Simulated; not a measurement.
# MnSe (Fm-3m): electron–phonon coupling and resistivity, part 4 of 6

How good a conductor is MnSe (Fm-3m) when only phonons scatter, and how much computing does the answer need?

DFT PBEsol, scalar-relativistic, plane waves, PAW.

So far, resistivity at 300 K (μΩ cm): step 5 (resistivity: q 2×2×2, k 6×6×6, scattering 8×8×8) 18.7; step 6 (k-mesh 8×8×8, scattering mesh 12×12×12) 21.3. Also log mean phonon energy ħω_log, spin up (meV): step 5 13.0; step 6 11.3. The relaxed cell has a = 5.223 Å (conventional setting).

## (7) Electron–phonon run: cutoff 700 eV

The cutoff alone departs from the run on q 2×2×2, k 6×6×6, scattering 8×8×8.

Input file input.yaml:

```yaml
crystal:
  lattice:
    - [0.0, 2.6114030516, 2.6114030516]
    - [2.6114030516, 0.0, 2.6114030516]
    - [2.6114030516, 2.6114030516, 0.0]
  atoms:
    - { symbol: Mn, position: [0.0, 0.0, 0.0], spin: 4.27 }
    - { symbol: Se, position: [0.5, 0.5, 0.5] }
kpoints:
  mp_grid: { grid: [6, 6, 6] }
hamiltonian:
  xc: pbesol
scf:
  occupations: { method: gaussian, width: 0.15 }
output:
  eigenvalues: true
  populations: true
basis:
  ecutwfc: 700.0
magnetization:
  spin_polarized: true
phonons:
  method: dfpt
  qmesh: [2, 2, 2]
  temperatures: { t_max: 1000, t_step: 50 }
  qpath:
    path:
      - [[0.0, 0.0, 0.0], [0.5, 0.0, 0.5], [0.625, 0.25, 0.625]]
      - [[0.375, 0.375, 0.75], [0.0, 0.0, 0.0], [0.5, 0.5, 0.5], [0.5, 0.25, 0.75], [0.5, 0.0, 0.5]]
    npoints: 10
  electrical_resistivity:
    mesh: [8, 8, 8]
    temperatures: [20.0, 50.0, 77.0, 100.0, 150.0, 200.0, 300.0, 400.0, 600.0, 800.0]
  electron_occupations: "off"
```

A higher cutoff as a rule lowers the total energy; the question is whether the property still moves.

The run is started by

```
> dft run input.yaml --threads 4 --pin off --max-ram 10240MiB --backend cpu --events-out ev --progress --plain --runs-dir out
```

Numbers of over 12 decimals in the logs are rounded to 6 here.

What it wrote:

```text
[...]
Crystal: 2 atoms, lattice volume = 35.617 Å³
Basis set: ecut = 700 eV, 1459 PW (Γ), exchange–correlation on 64×64×64 points (8 copies of the dense FFT grid, shifted against one another)
Bands: 22, of which v1, the nominal top of the filled ones, is band 16 counted from 1 (15 counted from 0)
Symmetry: 48 space group operations
[...]
k-points: 16 of 216
[...]
Starting moments: Σ|m| = 4.27 μB on 1 of 2 sites
[...]
SCF 1 converged in 11 iterations: F = -9293.463718 eV  dr2 = 3.15e-9
[...]
SCF iter   5: F=-9293.463718 eV  HF=-9293.463718 eV  |F-HF|=1.82e-12  |Δ(HF+E_count)|=  7.28e-12  Δρ=6.59e-8 (↑1.15e-8 ↓6.59e-8)  dr2=1.60e-12  dr2_m=4.37e-13  M=4.435 μB ∫|m|=4.438 μB  ethr=1.00e-12  ⟨swp⟩=3.2  Hψ=2270  notcnv=0
SCF 2 converged in 5 iterations: F = -9293.463718 eV  dr2 = 1.60e-12
[...]
SCF iter   2: F=-9293.463718 eV  HF=-9293.463718 eV  |F-HF|=0.00e0  |Δ(HF+E_count)|=  3.87e-10  Δρ=5.63e-8 (↑1.68e-8 ↓5.63e-8)  dr2=1.22e-12  dr2_m=3.65e-13  M=4.435 μB ∫|m|=4.438 μB  ethr=1.00e-12  ⟨swp⟩=5.1  Hψ=2563  notcnv=0
SCF 3 converged in 2 iterations: F = -9293.463718 eV  dr2 = 1.22e-12
[...]
SCF iter   5: F=-9293.463718 eV  HF=-9293.463718 eV  |F-HF|=1.82e-12  |Δ(HF+E_count)|=  7.28e-12  Δρ=6.61e-8 (↑1.06e-8 ↓6.61e-8)  dr2=1.67e-12  dr2_m=4.25e-13  M=4.435 μB ∫|m|=4.438 μB  ethr=1.00e-12  ⟨swp⟩=1.1  Hψ=1539  notcnv=0
SCF 4 converged in 5 iterations: F = -9293.463718 eV  dr2 = 1.67e-12
[...]
SCF converged after 5 iterations
Magnetization: 4.4348 μB (17.7174 up, 13.2826 down)
Absolute magnetization: 4.4352 μB (∫|ρ↑−ρ↓|, with the PAW one-centre terms)
[...]
Per-site moments (μB) at R_I (Å): [(3.994593, 1.077203758785), (0.091795, 1.077203758785)]
Free energy (F): -9293.463718 eV
[...]
Internal energy: -9293.456735 eV  (E = F + TS)
E sigma→0 (E₀):  -9293.460226 eV
Entropy (-TS):   -0.006983 eV (-3.491 meV/atom)
Fermi energy:    12.970834 eV
[...]
--- Band table (eV; the first three rows and the last of 32) ---
  k-point 0 ↑: bands = [... 12 lower, 9.5952, 9.7005, 9.7005, 11.4626, 11.4626, 11.4626, 14.8908, 21.6290, ... 2 higher]
  k-point 1 ↑: bands = [... 12 lower, 9.0357, 9.7385, 9.7385, 10.5003, 12.2547, 12.2547, 16.4238, 20.0236, ... 2 higher]
  k-point 2 ↑: bands = [... 12 lower, 8.2824, 10.0101, 10.0101, 10.4324, 13.3685, 13.3685, 16.1647, 19.0390, ... 2 higher]
  k-point 15 ↓: bands = [... 12 lower, 8.8130, 13.1078, 13.8559, 14.1061, 14.2571, 14.3329, 17.3563, 20.2568, ... 2 higher]
[...]
ASR residual: 5.128e-5 → 0.000e0 eV/Å²; symmetrization residual: 1.101e-7 eV/Å²
  ASR residual per site (eV/Å²): 5.13e-5 1.22e-5
  Γ frequencies (cm⁻¹): 0.00 0.00 0.00 194.10 194.10 194.10
--- Phonons (arbitrary-q DFPT): 3 irreducible q on the 2×2×2 mesh ---
[...]
interpolated dispersion: 62 rows × 6 modes
[...]
--- Electrical resistivity: potentials and phonons of a 2×2×2 supercell ---
[...]
at the Fermi level of each mesh (of a tensor a third of its trace):
[...]
8×8×8     up              0.4633              4.5552    0.4709    0.4920          13.037
          8×8×8   down              0.6583              3.1010    0.3886    0.4854          15.231
          4×4×4     up              0.3306              3.3889    0.3084    0.4116          13.150
          4×4×4   down              0.5434              2.5929    0.2768    0.3510          15.603
  resistivity on the deck's mesh, µΩ·cm:
[...]
20.00     4.1579e-2              no     4.1579e-2     4.1579e-2     4.1579e-2       6.6186e-2         4.8950e-2
     50.00      1.0053e0              no      1.0053e0      1.0053e0      1.0053e0        1.2592e0          1.0717e0
     77.00      2.7816e0              no      2.7816e0      2.7816e0      2.7816e0        3.1124e0          2.7641e0
    100.00      4.5165e0              no      4.5165e0      4.5165e0      4.5165e0        4.8183e0          4.3551e0
    150.00      8.2508e0              no      8.2508e0      8.2508e0      8.2508e0        8.4928e0          7.7660e0
    200.00      1.1814e1              no      1.1814e1      1.1814e1      1.1814e1        1.2060e1          1.1043e1
    300.00      1.8672e1              no      1.8672e1      1.8672e1      1.8672e1        1.9016e1          1.7385e1
    400.00      2.5380e1              no      2.5380e1      2.5380e1      2.5380e1        2.5883e1          2.3604e1
    600.00      3.8630e1              no      3.8630e1      3.8630e1      3.8630e1        3.9621e1          3.5894e1
    800.00      5.1843e1              no      5.1843e1      5.1843e1      5.1843e1        5.3546e1          4.8146e1
[...]
vibrations of 8 cells: unjudged by the run; compare a larger repeat
[...]
--- Löwdin populations: 2 sites ---
  site symbol       q [e]    m [muB]
     0     Mn     14.1237     4.2190
     1     Se     16.7090     0.1821
  spilling = 0.005396 (of n_electrons = 31.000000)
```

Run time: 49 s. Hardware: 4 threads of Arm Neoverse V2, shared host; peak memory 0.91 GiB; 3 min of CPU time.

This step gave:

| Item | Value |
| --- | --- |
| magnetization | 4.435 μB |
| absolute magnetization | 4.435 μB |
| site moments | 3.995, 0.09180 μB |
| zero point energy | 0.05266 eV/cell |
| highest frequency, solved or plainly interpolated | 209.7 cm⁻¹ |
| Debye temperature (second moment) | 279 K |
| resistivity at 300 K | 18.67 μΩ cm |
| resistivity times mean free path | 10.57, 10.57, 10.57 × 10⁻¹⁶ Ω m² (xx, yy, zz) |
| coupling λ by branch | 0.0874, 0.0943, 0.0915, 0.0597, 0.0466, 0.0432 (branches by rank of frequency) |
| coupling constant λ, spin up | 0.4709 |
| coupling constant λ, spin down | 0.3886 |
| log mean phonon energy ħω_log, spin up | 13.04 meV |
| log mean phonon energy ħω_log, spin down | 15.23 meV |
| density of states at the Fermi level, spin up | 0.4633 states/eV a spin and cell |
| density of states at the Fermi level, spin down | 0.6583 states/eV a spin and cell |
| transport coupling constant λ_tr, spin up | 0.492, 0.492, 0.492 (xx, yy, zz) |

Phonon-limited, linearised Boltzmann equation on a 8x8x8 mesh. The resistivity, along x by temperature:

```
temperature (K)  resistivity, along x (μΩ cm)
             20                        0.0416
             50                          1.00
             77                          2.78
            100                          4.52
            150                          8.25
            200                          11.8
            300                          18.7
            400                          25.4
            600                          38.6
            800                          51.8
```

By its own test the run is not converged in the mesh. λ = 0.423 and 18.7 μΩ cm at 300 K, against 0.423 and 18.7 in the run with q 2×2×2, k 6×6×6, scattering 8×8×8 (-0.1 % and -0.1 %). By the run's own test λ of one spin channel moves by 34 % between its two finest scattering meshes.

## (8) Coupling and resistivity: q 3×3×3, k 9×9×9, scattering 16×16×16

The next rung changes the q mesh, which sets the reach of the force constants and couplings; the k mesh of the density and its response; the scattering mesh, which samples the Fermi surface.

input.yaml, the sections that differ from step 7:

```yaml
kpoints:
  mp_grid: { grid: [9, 9, 9] }
phonons:
  method: dfpt
  qmesh: [3, 3, 3]
  temperatures: { t_max: 1000, t_step: 50 }
  qpath:
    path:
      - [[0.0, 0.0, 0.0], [0.5, 0.0, 0.5], [0.625, 0.25, 0.625]]
      - [[0.375, 0.375, 0.75], [0.0, 0.0, 0.0], [0.5, 0.5, 0.5], [0.5, 0.25, 0.75], [0.5, 0.0, 0.5]]
    npoints: 10
  electrical_resistivity:
    mesh: [16, 16, 16]
    temperatures: [20.0, 50.0, 77.0, 100.0, 150.0, 200.0, 300.0, 400.0, 600.0, 800.0]
# crystal, hamiltonian, scf, output, magnetization: as in step 7
# basis: removed
```

What it wrote:

```text
[...]
Crystal: 2 atoms, lattice volume = 35.617 Å³
Basis set: ecut = 420 eV, 725 PW (Γ), exchange–correlation on 50×50×50 points (8 copies of the dense FFT grid, shifted against one another)
Bands: 22, of which v1, the nominal top of the filled ones, is band 16 counted from 1 (15 counted from 0)
Symmetry: 48 space group operations
[...]
k-points: 35 of 729
[...]
Starting moments: Σ|m| = 4.27 μB on 1 of 2 sites
[...]
SCF 1 converged in 10 iterations: F = -9293.432607 eV  dr2 = 3.15e-9
[...]
SCF iter   7: F=-9293.432607 eV  HF=-9293.432607 eV  |F-HF|=0.00e0  |Δ(HF+E_count)|=  5.46e-12  Δρ=1.63e-8 (↑1.63e-8 ↓5.82e-9)  dr2=1.09e-13  dr2_m=1.25e-14  M=4.336 μB ∫|m|=4.340 μB  ethr=1.00e-12  ⟨swp⟩=3.1  Hψ=5481  notcnv=0
SCF 2 converged in 7 iterations: F = -9293.432607 eV  dr2 = 1.09e-13
[...]
SCF iter   2: F=-9293.432607 eV  HF=-9293.432607 eV  |F-HF|=1.82e-12  |Δ(HF+E_count)|=  1.18e-10  Δρ=2.70e-8 (↑1.36e-8 ↓2.70e-8)  dr2=3.04e-13  dr2_m=9.37e-14  M=4.336 μB ∫|m|=4.340 μB  ethr=1.00e-12  ⟨swp⟩=5.8  Hψ=5923  notcnv=0
SCF 3 converged in 2 iterations: F = -9293.432607 eV  dr2 = 3.04e-13
[...]
SCF iter   7: F=-9293.432607 eV  HF=-9293.432607 eV  |F-HF|=0.00e0  |Δ(HF+E_count)|=  5.46e-12  Δρ=1.64e-8 (↑1.64e-8 ↓6.02e-9)  dr2=1.14e-13  dr2_m=1.25e-14  M=4.336 μB ∫|m|=4.340 μB  ethr=1.00e-12  ⟨swp⟩=1.1  Hψ=3371  notcnv=0
SCF 4 converged in 7 iterations: F = -9293.432607 eV  dr2 = 1.14e-13
[...]
SCF converged after 7 iterations
Magnetization: 4.3358 μB (17.6679 up, 13.3321 down)
Absolute magnetization: 4.3376 μB (∫|ρ↑−ρ↓|, with the PAW one-centre terms)
[...]
Per-site moments (μB) at R_I (Å): [(3.927105, 1.077203758785), (0.081128, 1.077203758785)]
Free energy (F): -9293.432607 eV
[...]
Internal energy: -9293.417062 eV  (E = F + TS)
E sigma→0 (E₀):  -9293.424834 eV
Entropy (-TS):   -0.015545 eV (-7.772 meV/atom)
Fermi energy:    13.015239 eV
[...]
--- Band table (eV; the first three rows and the last of 70) ---
  k-point 0 ↑: bands = [... 12 lower, 9.6332, 9.7334, 9.7334, 11.4570, 11.4570, 11.4570, 14.9010, 21.6449, ... 2 higher]
  k-point 1 ↑: bands = [... 12 lower, 9.3563, 9.7092, 9.7092, 10.7914, 11.8828, 11.8828, 15.8293, 20.4450, ... 2 higher]
  k-point 2 ↑: bands = [... 12 lower, 8.7687, 9.8621, 9.8621, 10.4317, 12.6550, 12.6550, 16.6783, 20.1275, ... 2 higher]
  k-point 34 ↓: bands = [... 12 lower, 8.7807, 13.5540, 13.7851, 13.9898, 14.2348, 14.4105, 18.7137, 20.1818, ... 2 higher]
[...]
ASR residual: 1.255e-5 → 0.000e0 eV/Å²; symmetrization residual: 4.963e-8 eV/Å²
  ASR residual per site (eV/Å²): 1.25e-5 1.10e-6
  Γ frequencies (cm⁻¹): 0.00 0.00 0.00 192.80 192.80 192.80
--- Phonons (arbitrary-q DFPT): 4 irreducible q on the 3×3×3 mesh ---
[...]
interpolated dispersion: 62 rows × 6 modes
[...]
--- Electrical resistivity: potentials and phonons of a 3×3×3 supercell ---
[...]
at the Fermi level of each mesh (of a tensor a third of its trace):
[...]
16×16×16     up              0.4561              4.7023    0.5043    0.5293          12.585
       16×16×16   down              0.7272              3.1853    0.4746    0.5813          14.015
          8×8×8     up              0.4719              4.6060    0.5071    0.5383          12.787
          8×8×8   down              0.6884              3.1211    0.4362    0.5457          14.534
          4×4×4     up              0.3399              3.4444    0.3334    0.4482          13.039
          4×4×4   down              0.5707              2.6365    0.3102    0.3952          15.152
  resistivity on the deck's mesh, µΩ·cm:
[...]
20.00     4.4170e-2             yes     4.4170e-2     4.4170e-2     4.4170e-2       7.3680e-2         5.4341e-2
     50.00      1.1439e0             yes      1.1439e0      1.1439e0      1.1439e0        1.4240e0          1.2012e0
     77.00      3.0898e0              no      3.0898e0      3.0898e0      3.0898e0        3.4151e0          3.0213e0
    100.00      4.9214e0              no      4.9214e0      4.9214e0      4.9214e0        5.2007e0          4.6786e0
    150.00      8.7908e0              no      8.7908e0      8.7908e0      8.7908e0        8.9988e0          8.1768e0
    200.00      1.2462e1              no      1.2462e1      1.2462e1      1.2462e1        1.2666e1          1.1517e1
    300.00      1.9528e1              no      1.9528e1      1.9528e1      1.9528e1        1.9802e1          1.7975e1
    400.00      2.6441e1              no      2.6441e1      2.6441e1      2.6441e1        2.6837e1          2.4307e1
    600.00      4.0099e1              no      4.0099e1      4.0099e1      4.0099e1        4.0864e1          3.6821e1
    800.00      5.3662e1              no      5.3662e1      5.3662e1      5.3662e1        5.4993e1          4.9244e1
[...]
vibrations of 27 cells: unjudged by the run; compare a larger repeat
[...]
--- Löwdin populations: 2 sites ---
  site symbol       q [e]    m [muB]
     0     Mn     14.1422     4.1485
     1     Se     16.6909     0.1601
  spilling = 0.005382 (of n_electrons = 31.000000)
```

Run time: 3 min. Hardware: 4 threads; peak memory 1.7 GiB.

This step gave:

```yaml
magnetization: 4.336 μB
absolute_magnetization: 4.338 μB
site_moments: 3.927, 0.08113 μB
zero_point_energy: 0.05075 eV/cell
highest_frequency_solved_or_plainly_interpolated: 205 cm⁻¹
debye_temperature_second_moment: 268 K
resistivity_at_300_k: 19.53 μΩ cm
resistivity_times_mean_free_path: 10.01, 10.01, 10.01 × 10⁻¹⁶ Ω m² (xx, yy, zz)
coupling_lambda_by_branch: 0.0914, 0.116, 0.118, 0.0724, 0.0489, 0.0394 (branches by rank of frequency)
coupling_constant_lambda_spin_up: 0.5043
coupling_constant_lambda_spin_down: 0.4746
log_mean_phonon_energy_omega_log_spin_up: 12.59 meV
log_mean_phonon_energy_omega_log_spin_down: 14.01 meV
density_of_states_at_the_fermi_level_spin_up: 0.4561 states/eV a spin and cell
density_of_states_at_the_fermi_level_spin_down: 0.7272 states/eV a spin and cell
transport_coupling_constant_lambda_tr_spin_up: 0.5293, 0.5293, 0.5293 (xx, yy, zz)
```

Phonon-limited, linearised Boltzmann equation on a 16x16x16 mesh. Resistivity, along x against temperature:

```
temperature (K)  resistivity, along x (μΩ cm)
             20                        0.0442
             50                          1.14
             77                          3.09
            100                          4.92
            150                          8.79
            200                          12.5
            300                          19.5
            400                          26.4
            600                          40.1
            800                          53.7
```

By its own test the run is not converged in the mesh. λ = 0.486 and 19.5 μΩ cm at 300 K, against 0.505 and 21.3 in the run with q 2×2×2, k 8×8×8, scattering 12×12×12 (-3.8 % and -8.4 %). By the run's own test λ of one spin channel moves by 8 % between its two finest scattering meshes.

[end of part 4 of 6]

[Logs are printed without paths, hosts, clocks, repeated set-up lines and the standing remarks that a program may print on its own settings, such as how far it seeks lower states.]

[Hosts, paths, dates, database ids (printed as entryN), source tags and the programs' standing remarks are cut or masked in the printed files.]
